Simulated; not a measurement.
**I(V) of Ag(100) + 3 layers Fe(100) / 5.0 Å vacuum / Ag(100)**

Wanted: I(V), the biased transmission and the potential profile of Ag(100) + 3 layers Fe(100) / 5.0 Å vacuum / Ag(100).

Main program and level: unnamed code; plane-wave DFT, PBE, PAW files, collinear spin; density and current solved under bias between two reservoirs (Landauer), atoms on ideal sites.

## Step 1: The structure

The cell holds 27 atoms: 24 Ag and 3 Fe. Cell: a = 2.889 Å, b = 2.889 Å, c = 68.496 Å, α = 90.0°, β = 90.0°, γ = 90.0°. It derives from Ag and Fe. Regions: left lead, 15 atoms (12 Ag and 3 Fe); right lead, 12 atoms (12 Ag). Vacuum lies along c.

## Step 2: The bias sweep

The density is solved on a 7×7 mesh with one point along the slab's normal, since vacuum closes the cell; the transmission takes a finer 14×14 mesh, because tunnelling weighs small parts of the zone. The current is taken at 300 K, and the energy step of 0.036 eV resolves that Fermi function; the density is filled with the wider smearing of 0.1 eV, which the coarser mesh needs. The outer part of each lead acts as a reservoir. Both signs of the bias are run because the two electrodes differ.

The input, input.yaml:

```yaml
crystal:
  lattice:
    - [2.8893797293, 0.0, 0.0]
    - [0.0, 2.8893797293, 0.0]
    - [0.0, 0.0, 68.496353288]
  atoms:
    - { symbol: Ag, position: [0.0, 0.0, 0.1021952216] }
    - { symbol: Ag, position: [0.5, 0.5, 0.1320230869] }
    - { symbol: Ag, position: [0.0, 0.0, 0.1618509522] }
    - { symbol: Ag, position: [0.5, 0.5, 0.1916788175] }
    - { symbol: Ag, position: [0.0, 0.0, 0.2215066828] }
    - { symbol: Ag, position: [0.5, 0.5, 0.2513345481] }
    - { symbol: Ag, position: [0.0, 0.0, 0.2811624134] }
    - { symbol: Ag, position: [0.5, 0.5, 0.3109902787] }
    - { symbol: Ag, position: [0.0, 0.0, 0.340818144] }
    - { symbol: Ag, position: [0.5, 0.5, 0.3706460093] }
    - { symbol: Ag, position: [0.0, 0.0, 0.4004738746] }
    - { symbol: Ag, position: [0.5, 0.5, 0.4303017399] }
    - { symbol: Fe, position: [0.0, 0.0, 0.4555128727], spin: 3.0 }
    - { symbol: Fe, position: [0.5, 0.5, 0.476107273], spin: 3.0 }
    - { symbol: Fe, position: [0.0, 0.0, 0.4967016732], spin: 3.0 }
    - { symbol: Ag, position: [0.0, 0.0, 0.5696982601] }
    - { symbol: Ag, position: [0.5, 0.5, 0.5995261254] }
    - { symbol: Ag, position: [0.0, 0.0, 0.6293539907] }
    - { symbol: Ag, position: [0.5, 0.5, 0.659181856] }
    - { symbol: Ag, position: [0.0, 0.0, 0.6890097213] }
    - { symbol: Ag, position: [0.5, 0.5, 0.7188375866] }
    - { symbol: Ag, position: [0.0, 0.0, 0.7486654519] }
    - { symbol: Ag, position: [0.5, 0.5, 0.7784933172] }
    - { symbol: Ag, position: [0.0, 0.0, 0.8083211825] }
    - { symbol: Ag, position: [0.5, 0.5, 0.8381490478] }
    - { symbol: Ag, position: [0.0, 0.0, 0.8679769131] }
    - { symbol: Ag, position: [0.5, 0.5, 0.8978047784] }
magnetization:
  spin_polarized: true
kpoints:
  mp_grid: { grid: [7, 7, 1] }
hamiltonian:
  xc: pbe
scf:
  occupations: { method: fermi_dirac, width: 0.1 }
  max_iter: 80
output:
  current_voltage:
    leads: [[5, 7], [20, 22]]
    bias: [0.5, -0.5, 1.0, -1.0]
    kmesh: [14, 14]
    de: 0.036
    electrode_ends: [14, 15]
  write_potential: true
  write_density: true
  volumetric_format: npy
  elf: true
```

Started as:

```bash
dft run input.yaml --threads 4 --pin off --max-ram 15360MiB --backend cpu --events-out ev --progress --plain --runs-dir out
```

Numbers of over 12 decimals in the logs are rounded to 6 here.

What it wrote:

```text
Engine: dft, aarch64-unknown-linux-gnu
Pseudopotentials: kind: paw
Pseudopotential: Ag, paw, valence charge 19, recommended cutoff 420 eV (normal), Ag.paw
Pseudopotential: Fe, paw, valence charge 16, recommended cutoff 420 eV (normal), Fe.paw
Functional definition: PBE
  parameter kappa = 0.804
  parameter beta = 0.066725
  exchange = pbe_x(kappa = kappa, mu = beta*pi^2/3)
  correlation = pbe_c(beta = beta)
Crystal: 27 atoms, lattice volume = 571.843 Å³
Basis set: ecut = 420 eV, 11121 PW (Γ)
Bands: 308, of which v1, the nominal top of the filled ones, is band 252 counted from 1 (251 counted from 0)
Symmetry: 8 space group operations
Space group: P4mm (ITA 99), of the structure as read, at distance tolerance 8.3e-5 Å
Magnetic group: BNS 99.163 (UNI 823), of the structure as read, at distance tolerance 8.3e-5 Å
k-points: 10 of 49
Non-local potential: Ag, projectors of the file, l = 0: 3, l = 1: 2, l = 2: 2, l = 3: 1
Non-local potential: Fe, projectors of the file, l = 0: 3, l = 1: 2, l = 2: 3, l = 3: 1
PAW form: soft (Blöchl's): semilocal exchange-correlation on the pseudo side does not see the compensation charge
PAW one-centre angular grid: Ag, 590 points (default); XC on 64 Gauss nodes
PAW one-centre angular grid: Fe, 590 points (default); XC on 64 Gauss nodes
Starting moments: Σ|m| = 9 μB on 3 of 27 sites
Initial wavefunctions: pseudopotential atomic-orbital guess
Functional: x = pbe(κ = 0.804, μ = 0.219515), c = pbe(β = 0.066725)
SCF iter   1: F=—  HF=-195617.264223 eV  |F-HF|=—  |Δ(HF+E_count)|=         —  Δρ=3.87e-2 (↑3.25e-2 ↓3.87e-2)  dr2=4.30e2  dr2_m=6.52e-1  M=7.169 μB ∫|m|=7.353 μB  β_m=0.30  ethr=3.10e-3  ⟨swp⟩=5.7  Hψ=22312  notcnv=0  defer=219
Mixer restart at iter 1: flushing history
preconditioner: auto → LDOS  [metal: Δε(μ)=0.039 eV  Ē_g=9.374 eV  σ=0.100 eV  W_gap=0.10  n_scr=190 (ndim 8)  ℏωp=26.4 eV  f_vac=0.203  D(μ)=10.56/eV (n_scr^D=38)]
spin=Collinear: LDOS preconditioning applied to the charge; magnetization (m = ρ↑ − ρ↓) channel mixes plain (no charge-response kernel on spin).
SCF iter   2: F=—  HF=-195610.392015 eV  |F-HF|=—  |Δ(HF+E_count)|=    6.87e0  Δρ=1.76e-2 (↑1.70e-2 ↓1.76e-2)  dr2=1.00e2  dr2_m=1.69e-1  M=7.807 μB ∫|m|=8.061 μB  β_m=0.37  ethr=3.10e-3  ⟨swp⟩=2.0  Hψ=10244  notcnv=0  defer=729
SCF iter   3: F=—  HF=-195611.223521 eV  |F-HF|=—  |Δ(HF+E_count)|=   8.32e-1  Δρ=7.63e-3 (↑7.63e-3 ↓7.31e-3)  dr2=2.37e0  dr2_m=1.83e-1  M=8.332 μB ∫|m|=8.631 μB  β_m=0.41  ethr=3.10e-3  ⟨swp⟩=2.1  Hψ=7751  notcnv=0  defer=724
SCF iter   4: F=—  HF=-195611.678015 eV  |F-HF|=—  |Δ(HF+E_count)|=   4.54e-1  Δρ=4.77e-3 (↑4.77e-3 ↓4.35e-3)  dr2=1.29e0  dr2_m=7.92e-2  M=8.441 μB ∫|m|=8.776 μB  β_m=0.59  ethr=4.71e-4  ⟨swp⟩=2.0  Hψ=7301  notcnv=0  defer=714
SCF iter   5: F=—  HF=-195611.910835 eV  |F-HF|=—  |Δ(HF+E_count)|=   2.33e-1  Δρ=3.00e-3 (↑3.00e-3 ↓2.81e-3)  dr2=1.61e-1  dr2_m=4.07e-3  M=8.330 μB ∫|m|=8.716 μB  β_m=0.46  ethr=2.57e-4  ⟨swp⟩=2.0  Hψ=9476  notcnv=0  defer=716
SCF iter   6: F=—  HF=-195611.885461 eV  |F-HF|=—  |Δ(HF+E_count)|=   2.54e-2  Δρ=5.31e-4 (↑5.30e-4 ↓5.31e-4)  dr2=2.70e-2  dr2_m=5.73e-4  M=8.334 μB ∫|m|=8.735 μB  β_m=0.58  ethr=3.19e-5  ⟨swp⟩=2.0  Hψ=10253  notcnv=0  defer=716
SCF iter   7: F=—  HF=-195611.890766 eV  |F-HF|=—  |Δ(HF+E_count)|=   5.31e-3  Δρ=2.27e-4 (↑1.96e-4 ↓2.27e-4)  dr2=4.76e-4  dr2_m=1.43e-4  M=8.308 μB ∫|m|=8.723 μB  β_m=0.69  ethr=5.35e-6  ⟨swp⟩=1.9  Hψ=6554  notcnv=0  defer=716
SCF iter   8: F=—  HF=-195611.891373 eV  |F-HF|=—  |Δ(HF+E_count)|=   6.07e-4  Δρ=5.99e-5 (↑4.50e-5 ↓5.99e-5)  dr2=9.87e-5  dr2_m=4.10e-6  M=8.303 μB ∫|m|=8.723 μB  β_m=0.66  ethr=9.45e-8  ⟨swp⟩=3.0  Hψ=10055  notcnv=0  defer=716
SCF iter   9: F=—  HF=-195611.891376 eV  |F-HF|=—  |Δ(HF+E_count)|=   3.08e-6  Δρ=3.43e-5 (↑3.43e-5 ↓2.85e-5)  dr2=3.02e-5  dr2_m=9.79e-7  M=8.303 μB ∫|m|=8.724 μB  β_m=0.60  ethr=1.96e-8  ⟨swp⟩=2.0  Hψ=9439  notcnv=0  defer=716
SCF iter  10: F=—  HF=-195611.891375 eV  |F-HF|=—  |Δ(HF+E_count)|=   6.52e-7  Δρ=9.38e-6 (↑7.45e-6 ↓9.38e-6)  dr2=4.90e-6  dr2_m=1.45e-7  M=8.303 μB ∫|m|=8.724 μB  β_m=0.64  ethr=6.00e-9  ⟨swp⟩=2.0  Hψ=10164  notcnv=0  defer=716
SCF iter  11: F=—  HF=-195611.891376 eV  |F-HF|=—  |Δ(HF+E_count)|=   8.80e-7  Δρ=5.90e-6 (↑5.90e-6 ↓4.83e-6)  dr2=8.65e-7  dr2_m=5.91e-8  M=8.304 μB ∫|m|=8.724 μB  β_m=0.64  ethr=9.72e-10  ⟨swp⟩=2.1  Hψ=8260  notcnv=0  defer=716
SCF iter  12: F=—  HF=-195611.891376 eV  |F-HF|=—  |Δ(HF+E_count)|=   1.99e-7  Δρ=2.00e-6 (↑1.73e-6 ↓2.00e-6)  dr2=2.92e-7  dr2_m=9.59e-9  M=8.304 μB ∫|m|=8.724 μB  β_m=0.66  ethr=1.72e-10  ⟨swp⟩=2.0  Hψ=10059  notcnv=0  defer=716
SCF iter  13: F=—  HF=-195611.891376 eV  |F-HF|=—  |Δ(HF+E_count)|=   1.49e-8  Δρ=1.22e-6 (↑1.22e-6 ↓7.61e-7)  dr2=7.48e-8  dr2_m=2.28e-9  M=8.304 μB ∫|m|=8.724 μB  β_m=0.62  ethr=5.80e-11  ⟨swp⟩=2.0  Hψ=7574  notcnv=0  defer=716
SCF iter  14: F=-195611.891376 eV  HF=-195611.891376 eV  |F-HF|=2.53e-8  |Δ(HF+E_count)|=   1.16e-9  Δρ=1.40e-6 (↑5.61e-7 ↓1.40e-6)  dr2=2.74e-8  dr2_m=2.20e-9  M=8.304 μB ∫|m|=8.724 μB  ethr=1.48e-11  ⟨swp⟩=12.3  Hψ=29668  notcnv=0
SCF 1 converged in 14 iterations: F = -195611.891376 eV  dr2 = 2.74e-8
  greatest PAW one-centre occupation: 1.003 electrons in one spin orbital (limit 2), on the Fe atom at site 14 (counted from 0), in its partial waves of l = 1
bias +0 V, iteration  1: dr2 7.58e-2 eV, mean Fermi level 12.6624 eV
bias +0 V, iteration  2: dr2 3.36e-2 eV, mean Fermi level 12.6625 eV
bias +0 V, iteration  3: dr2 4.36e-3 eV, mean Fermi level 12.6645 eV
bias +0 V, iteration  4: dr2 3.48e-4 eV, mean Fermi level 12.6654 eV
bias +0 V, iteration  5: dr2 7.22e-5 eV, mean Fermi level 12.6653 eV
bias +0 V, iteration  6: dr2 1.12e-4 eV, mean Fermi level 12.6656 eV
bias +0 V, iteration  7: dr2 1.35e-5 eV, mean Fermi level 12.6655 eV
bias +0 V, iteration  8: dr2 1.94e-6 eV, mean Fermi level 12.6655 eV
bias +0 V, iteration  9: dr2 2.79e-6 eV, mean Fermi level 12.6654 eV
bias +0 V, iteration 10: dr2 5.40e-7 eV, mean Fermi level 12.6654 eV
bias +0 V, iteration 11: dr2 4.69e-8 eV, mean Fermi level 12.6654 eV
bias +0.5 V, iteration  1: dr2 5.92e1 eV, mean Fermi level 12.5725 eV
bias +0.5 V, iteration  2: dr2 1.00e1 eV, mean Fermi level 12.6068 eV
bias +0.5 V, iteration  3: dr2 1.84e-1 eV, mean Fermi level 12.6488 eV
bias +0.5 V, iteration  4: dr2 1.03e-1 eV, mean Fermi level 12.6550 eV
bias +0.5 V, iteration  5: dr2 1.23e-2 eV, mean Fermi level 12.6519 eV
bias +0.5 V, iteration  6: dr2 1.30e-3 eV, mean Fermi level 12.6503 eV
bias +0.5 V, iteration  7: dr2 2.03e-4 eV, mean Fermi level 12.6499 eV
bias +0.5 V, iteration  8: dr2 1.82e-5 eV, mean Fermi level 12.6502 eV
bias +0.5 V, iteration  9: dr2 3.34e-6 eV, mean Fermi level 12.6500 eV
bias +0.5 V, iteration 10: dr2 8.22e-6 eV, mean Fermi level 12.6502 eV
bias +0.5 V, iteration 11: dr2 2.03e-7 eV, mean Fermi level 12.6501 eV
bias +0.5 V, iteration 12: dr2 1.39e-7 eV, mean Fermi level 12.6501 eV
bias +0.5 V, iteration 13: dr2 3.92e-8 eV, mean Fermi level 12.6501 eV
bias -0.5 V, iteration  1: dr2 4.37e-2 eV, mean Fermi level 12.6778 eV
bias -0.5 V, iteration  2: dr2 3.43e-2 eV, mean Fermi level 12.6749 eV
bias -0.5 V, iteration  3: dr2 2.87e-3 eV, mean Fermi level 12.6780 eV
bias -0.5 V, iteration  4: dr2 1.43e-3 eV, mean Fermi level 12.6772 eV
bias -0.5 V, iteration  5: dr2 5.92e-5 eV, mean Fermi level 12.6782 eV
bias -0.5 V, iteration  6: dr2 1.17e-4 eV, mean Fermi level 12.6779 eV
bias -0.5 V, iteration  7: dr2 2.51e-5 eV, mean Fermi level 12.6782 eV
bias -0.5 V, iteration  8: dr2 2.47e-6 eV, mean Fermi level 12.6780 eV
bias -0.5 V, iteration  9: dr2 1.91e-6 eV, mean Fermi level 12.6780 eV
bias -0.5 V, iteration 10: dr2 1.70e-6 eV, mean Fermi level 12.6780 eV
bias -0.5 V, iteration 11: dr2 8.02e-8 eV, mean Fermi level 12.6780 eV
bias +1 V, iteration  1: dr2 3.21e-1 eV, mean Fermi level 12.6262 eV
bias +1 V, iteration  2: dr2 4.37e-2 eV, mean Fermi level 12.6316 eV
bias +1 V, iteration  3: dr2 7.62e-3 eV, mean Fermi level 12.6317 eV
bias +1 V, iteration  4: dr2 9.00e-3 eV, mean Fermi level 12.6362 eV
bias +1 V, iteration  5: dr2 1.84e-4 eV, mean Fermi level 12.6338 eV
bias +1 V, iteration  6: dr2 5.17e-5 eV, mean Fermi level 12.6338 eV
bias +1 V, iteration  7: dr2 2.92e-5 eV, mean Fermi level 12.6336 eV
bias +1 V, iteration  8: dr2 1.07e-5 eV, mean Fermi level 12.6336 eV
bias +1 V, iteration  9: dr2 9.80e-7 eV, mean Fermi level 12.6336 eV
bias +1 V, iteration 10: dr2 1.08e-7 eV, mean Fermi level 12.6336 eV
bias +1 V, iteration 11: dr2 7.46e-8 eV, mean Fermi level 12.6336 eV
bias -1 V, iteration  1: dr2 1.98e-1 eV, mean Fermi level 12.6882 eV
bias -1 V, iteration  2: dr2 1.10e-1 eV, mean Fermi level 12.6871 eV
bias -1 V, iteration  3: dr2 1.58e-2 eV, mean Fermi level 12.6933 eV
bias -1 V, iteration  4: dr2 1.23e-2 eV, mean Fermi level 12.6900 eV
bias -1 V, iteration  5: dr2 1.69e-3 eV, mean Fermi level 12.6921 eV
bias -1 V, iteration  6: dr2 1.25e-3 eV, mean Fermi level 12.6915 eV
bias -1 V, iteration  7: dr2 2.91e-4 eV, mean Fermi level 12.6919 eV
bias -1 V, iteration  8: dr2 1.21e-5 eV, mean Fermi level 12.6919 eV
bias -1 V, iteration  9: dr2 1.00e-5 eV, mean Fermi level 12.6919 eV
bias -1 V, iteration 10: dr2 1.30e-5 eV, mean Fermi level 12.6920 eV
bias -1 V, iteration 11: dr2 6.36e-6 eV, mean Fermi level 12.6919 eV
bias -1 V, iteration 12: dr2 8.21e-8 eV, mean Fermi level 12.6919 eV
transmission: 285 of 2808 steps passed
transmission: 566 of 2808 steps passed
[...]
transmission: 2808 of 2808 steps passed
WARN: The output density's exchange-correlation potential varies sharply where the density is thin. Do not read a vacuum level from v_tot or v_xc, or from such a field of the output density. On a cell that repeats whose density bears no net charge and no dipole along the vacuum's axis use v_es (v_loc + v_h of the components); under efield.dipole_correction with no amplitude use v_es + v_field, which holds any externa [...]
SCF converged after 14 iterations
Magnetization: 8.3037 μB (256.1518 up, 247.8482 down)
Absolute magnetization: 8.7271 μB (∫|ρ↑−ρ↓|, with the PAW one-centre terms)
Spin contamination: 0.4887 ħ² per cell (⟨S²⟩ above its minimum at these occupations)
Per-site moments (μB) at R_I (Å): [(0.000940694, 1.191869), (0.00110234, 1.191869), (0.000868048, 1.191869), (0.000595614, 1.191869), (0.00104437, 1.191869), (0.00126991, 1.191869), (0.000506805, 1.191869), (-0.000338753, 1.191869), (0.00166145, 1.191869), (0.000156932, 1.191869), (-0.000865477, 1.191869), (0.044447, 1.103493), (2.748352, 1.024144), (2.448772, 1.024144), (2.987454, 1.024144), (-9.347756742416892e-6,  [...]
Free energy (F): -195611.891376 eV
Harris-Foulkes:  -195611.891376 eV  (|F-HF|=2.53e-8)
Internal energy: -195611.595045 eV  (E = F + TS)
E sigma→0 (E₀):  -195611.743210 eV
Entropy (-TS):   -0.296332 eV (-10.975 meV/atom)
Fermi energy:    12.654205 eV
--- Per-component energies (eV) ---
  E_band       = -8689.867198
  E_kinetic    = 13702.516586
  E_local      = -887400.269821  (includes V_loc(G=0)·N_el)
  E_nonlocal   = 2586.333914
  E_hartree    = 439647.045693
  E_xc         = -4787.730689
  E_vxc        = -6089.158060  (∫ρ·V_xc dr)
  E_paw        = -97753.568955  (= ΣΔE_a)
  E_vpaw       = -10783.369051  (= ΣTr[D̂ρ^β])
  E_aug_tail   = 0.010335  (compensation charges beyond the density's cutoff)
  E_ewald      = 338394.067892
  E_smearing   = -0.296332  (= −TS)
  E_closure    = -0.000000  (closes the sum)
  Σ components = -195611.891376   (vs F -195611.891376, Δ=0.00e0)
--- Band table (eV; the first three rows and the last of 20) ---
  k-point 0 ↑: bands = [... 248 lower, 10.0261, 10.0846, 10.0846, 10.2687, 10.4152, 10.4152, 10.6176, 10.7997, ... 52 higher]
  k-point 1 ↑: bands = [... 248 lower, 10.0671, 10.0922, 10.2734, 10.5514, 10.6613, 10.7872, 10.8107, 10.9141, ... 52 higher]
  k-point 2 ↑: bands = [... 248 lower, 10.3280, 10.5417, 10.7693, 10.8973, 10.9808, 11.0987, 11.1625, 11.2655, ... 52 higher]
  k-point 9 ↓: bands = [... 248 lower, 14.4514, 14.5543, 14.8068, 14.8965, 14.9028, 15.0752, 15.2258, 15.3220, ... 52 higher]
--- Current–voltage curve ---
  leads      : [5, 7] from 7.00 to 29.47 and [20, 22] from 39.02 to 61.50 Å, reservoirs outside 21.30 and 47.19
  electrodes : end at 34.02 and 39.02 Å
  density    : 328 bands, filled at a thermal energy of 1.000e-1 eV; current at 300 K
  bias (V)   current (A)   every other point   every other energy   edges, levels   drop (V)   electrons moved   misfit (meV)   iterations
        +0      0.0000e0            0.0000e0             0.0000e0        0.0000e0     +0.000            0.00e0           90.8   11
      +0.5     2.5724e-6           2.8715e-6            2.5700e-6      1.0572e-11     +0.469           8.54e-3           92.3   13
      -0.5    -3.0731e-6          -2.7846e-6           -3.0789e-6      2.8415e-10     -0.468          -6.88e-3           88.3   11
        +1     4.9688e-6           5.2934e-6            4.9850e-6      5.8407e-11     +0.939           1.75e-2           93.6   11
        -1    -6.0663e-6          -5.8984e-6           -6.0726e-6      4.7401e-11     -0.933          -1.32e-2           87.1   12
  At 0 V the conductance is 6.1012e-6 S, 7.3081e13 S/m².
```

It took 36 min on 4 threads of Arm Neoverse V2, shared host; peak memory 6.3 GiB.

The column dr2 measures how far the density is from self-consistency, as an energy; F and HF (Harris–Foulkes) agree once it is small.

This step gave:

| Property | Result |
| --- | --- |
| free energy | -195611.8914 eV |
| energy at zero smearing | -195611.7432 eV |
| Fermi energy | 12.65 eV |
| magnetization | 8.304 μB |
| absolute magnetization | 8.727 μB |
| conductance at 0 V | 7.31e13 S/m² |
| conductance at 0 V per cell | 0.07874 G₀ |
| current at 0.5 V | 2.57e-6 A |
| voltage drop at 0.5 V | 0.4693 V |
| current at -0.5 V | -3.07e-6 A |
| voltage drop at -0.5 V | -0.4680 V |
| current at 1 V | 4.97e-6 A |
| voltage drop at 1 V | 0.9388 V |
| current at -1 V | -6.07e-6 A |
| voltage drop at -1 V | -0.9326 V |
| cell area | 8.349 Å² |

Cell area 8.349 Å². Current through one cell against bias:

| bias (V) | I (μA) | current ampere up (μA) | current_ampere down (μA) |
| --- | --- | --- | --- |
| -1.000 | -6.07 | -3.13 | -2.94 |
| -0.500 | -3.07 | -1.53 | -1.55 |
| 0.000 | 0 | 0 | 0 |
| 0.500 | 2.57 | 1.44 | 1.13 |
| 1.000 | 4.97 | 2.87 | 2.10 |

Curves for up to five of the biases; the window between the two Fermi levels is ±V/2. The transmission per spin, zone mean, spin up by energy, zero at the mean Fermi level; read off at these points:

| energy (eV) | 0 V | 0.5 V | -0.5 V | 1 V | -1 V |
| --- | --- | --- | --- | --- | --- |
| -0.792 | - | - | - | 0.0145 | 0.0356 |
| -0.684 | - | - | - | 0.0238 | 0.0410 |
| -0.576 | - | - | - | 0.0303 | 0.0459 |
| -0.468 | - | 0.0367 | 0.0498 | 0.0341 | 0.0510 |
| -0.324 | - | 0.0485 | 0.0576 | 0.0563 | 0.0580 |
| -0.216 | 0.0626 | 0.0576 | 0.0639 | 0.0433 | 0.0648 |
| -0.108 | 0.0699 | 0.0662 | 0.0708 | 0.0567 | 0.0713 |
| 0.000 | 0.0777 | 0.0742 | 0.0783 | 0.0672 | 0.0788 |
| 0.108 | 0.0857 | 0.0828 | 0.0865 | 0.0775 | 0.0868 |
| 0.216 | 0.0947 | 0.0920 | 0.0953 | 0.0874 | 0.0949 |
| 0.324 | - | 0.102 | 0.104 | 0.0976 | 0.104 |
| 0.468 | - | 0.116 | 0.116 | 0.111 | 0.116 |
| 0.576 | - | - | - | 0.120 | 0.124 |
| 0.684 | - | - | - | 0.133 | 0.133 |
| 0.792 | - | - | - | 0.146 | 0.141 |

Curves for up to five of the biases; the window between the two Fermi levels is ±V/2. Table of transmission per spin, zone mean, spin down by energy, zero at the mean Fermi level; read off at these points:

| energy (eV) | 0 V | 0.5 V | -0.5 V | 1 V | -1 V |
| --- | --- | --- | --- | --- | --- |
| -0.792 | - | - | - | 0.00543 | 0.0215 |
| -0.720 | - | - | - | 0.00657 | 0.0581 |
| -0.648 | - | - | - | 0.00846 | 0.0287 |
| -0.540 | - | 0.0355 | 0.0403 | 0.0295 | 0.0283 |
| -0.468 | - | 0.0234 | 0.0452 | 0.0170 | 0.0354 |
| -0.396 | - | 0.0230 | 0.0380 | 0.0415 | 0.0762 |
| -0.324 | - | 0.0346 | 0.0346 | 0.0445 | 0.119 |
| -0.252 | 0.0577 | 0.0446 | 0.0446 | 0.0313 | 0.0554 |
| -0.144 | 0.0490 | 0.0391 | 0.138 | 0.0301 | 0.0558 |
| -0.108 | 0.0594 | 0.0564 | 0.120 | 0.0377 | 0.0602 |
| -0.072 | 0.0426 | 0.0597 | 0.0784 | 0.0489 | 0.0777 |
| 0.000 | 0.0814 | 0.0610 | 0.0529 | 0.0520 | 0.0699 |
| 0.072 | 0.153 | 0.0545 | 0.0685 | 0.0439 | 0.0791 |
| 0.144 | 0.0801 | 0.0497 | 0.0967 | 0.0686 | 0.103 |
| 0.252 | 0.0906 | 0.105 | 0.0837 | 0.0667 | 0.0955 |
| 0.324 | - | 0.142 | 0.0894 | 0.0638 | 0.0755 |
| 0.396 | - | 0.0793 | 0.114 | 0.0630 | 0.0660 |
| 0.468 | - | 0.110 | 0.103 | 0.127 | 0.0763 |
| 0.540 | - | 0.0860 | 0.0837 | 0.169 | 0.0791 |
| 0.648 | - | - | - | 0.0707 | 0.0974 |
| 0.720 | - | - | - | 0.110 | 0.0806 |
| 0.792 | - | - | - | 0.110 | 0.113 |

[end of part 1 of 2]

[Logs are printed without paths, hosts, clocks, repeated set-up lines and the standing remarks that a program may print on its own settings, such as how far it seeks lower states.]

[Hosts, paths, dates, database ids (printed as entryN), source tags and the programs' standing remarks are cut or masked in the printed files.]
